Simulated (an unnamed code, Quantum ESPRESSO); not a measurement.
# BN(110), H on both faces: the vacuum level over the valence top of the mesh at a withheld member of a series

How the rows were computed: Quantum ESPRESSO 7.5, PBE, GBRV ultrasoft. All atoms relax in a periodic cell with 16 Å of vacuum in the starting cell; runs with a sawtooth field of 0 and 0.1 V/Å and a dipole correction follow on the relaxed atoms, and bands along a path. Fermi-Dirac smearing of 0.002 Ry. The slabs take the lattice constants of the bulk relaxed by the same program. The series steps the number of layers.

| number of layers | vacuum level over the valence top of the mesh (eV) |
| --- | --- |
| 3 layers | 5.759 |
| 4 layers | 5.537 |
| 5 layers | 5.405 |
| 6 layers | 5.338 |
| 7 layers | 5.293 |
| 8 layers | 5.266 |
| 9 layers | 5.247 |

**Question.** What is the vacuum level over the valence top of the mesh at 11 layers?

**Worked estimate.** The rows at 8 layers and 9 layers give a slope of (5.247 − (5.266))/(9 − (8)) = −0.019, so a straight line gives 5.209 eV. A parabola through these and the row at 7 layers gives 5.233 eV.

What the calculation gave: 5.228 eV. The line misses by −0.019 and the parabola by +0.005 eV. The parabola does better.

**Limits.** Semilocal gaps are too small; no spin-orbit coupling; every broken bond is capped, which crowds large atoms; the ions are held in the field.

Wall times in the study that this comes from, which may hold more runs than are used here (PBE, 10 to 26 atoms), all on 4 MPI ranks of Arm Neoverse V2, shared host:

| program | run | k-mesh | cutoff | runs | wall time |
| --- | --- | --- | --- | --- | --- |
| Quantum ESPRESSO's pw.x | relaxation of atoms | 6×8×1 | 40 Ry | 8 | 52 s to 6.4 min each |
| Quantum ESPRESSO's pw.x | SCF | 6×8×1 | 40 Ry | 16 | 9.6 to 72 s each |
| Quantum ESPRESSO's pp.x | post-processing | – | – | 16 | 0.73 to 0.79 s each |
| Quantum ESPRESSO's pw.x | bands at fixed density | – | 40 Ry | 8 | 12 to 83 s each |

Each time is that of one step. Some steps read the files of earlier runs, which need not all be listed here.
